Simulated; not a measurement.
Hf2CO2 (MXene monolayer), computed twice by G0W0.

The cell holds 5 atoms: 1 C, 2 Hf and 2 O. Its edges and angles: a = 3.261 Å, b = 3.261 Å, c = 32.500 Å, α = 90.0°, β = 90.0°, γ = 120.0°. Vacuum lies along c.

```xyz
5
Lattice="3.2607 0.0000 0.0000 -1.6304 2.8238 0.0000 0.0000 0.0000 32.5000" Properties=species:S:1:pos:R:3
C     0.0000    0.0000   16.2500
Hf    0.0000    1.8826   17.6261
Hf    1.6304    0.9413   14.8739
O     1.6304    0.9413   18.5645
O     0.0000    1.8826   13.9355
```

The structure was relaxed with PBE-D3(BJ). The runs that relaxed it are not among those shown. Spin-orbit coupling is left out unless a run names it. PAW set soft_2, made with PBE.

The first (start PBE, 6×6×1 mesh, 205 empty bands, screening to 45 eV; 4 threads of Arm Neoverse V2, shared host) gave, on its mesh: starting gap 0.96 eV, G0W0 gap 1.73 eV, mean of 1 + 4πα/V (set by the cell height) 2.72, 38 s.

The second changes empty bands from 205 to 84 and screening cutoff (eV) from 45.0 to 25. What does it give?

It gave: starting gap 0.96 eV, G0W0 gap 1.68 eV, mean of 1 + 4πα/V (set by the cell height) 2.74, 17 s. The G0W0 gap moves by −0.04 eV, +0.00 eV from the start and −0.04 eV from the correction. Σc changes by +0.20 eV at the valence top and +0.16 eV at the conduction bottom, and Σx − Vxc between them by +0.00 eV.

Limits: not at the basis limit; coarse mesh for a sheet; no spin-orbit coupling.

[Paths, hosts, dates, memory and timing lines, banners, echoed tables and standing remarks are left out of the program output.]

[Logs are printed without paths, hosts, clocks, repeated set-up lines and the standing remarks that a program may print on its own settings, such as how far it seeks lower states.]

[Runs of the session that timed out or met a known fault of the program may be left out.]

[Cells called generated may have been cut or substituted from an entry of the Crystallography Open Database or the Materials Project.]

[Hosts, paths, dates, database ids (printed as entryN), source tags and the programs' standing remarks are cut or masked in the printed files.]
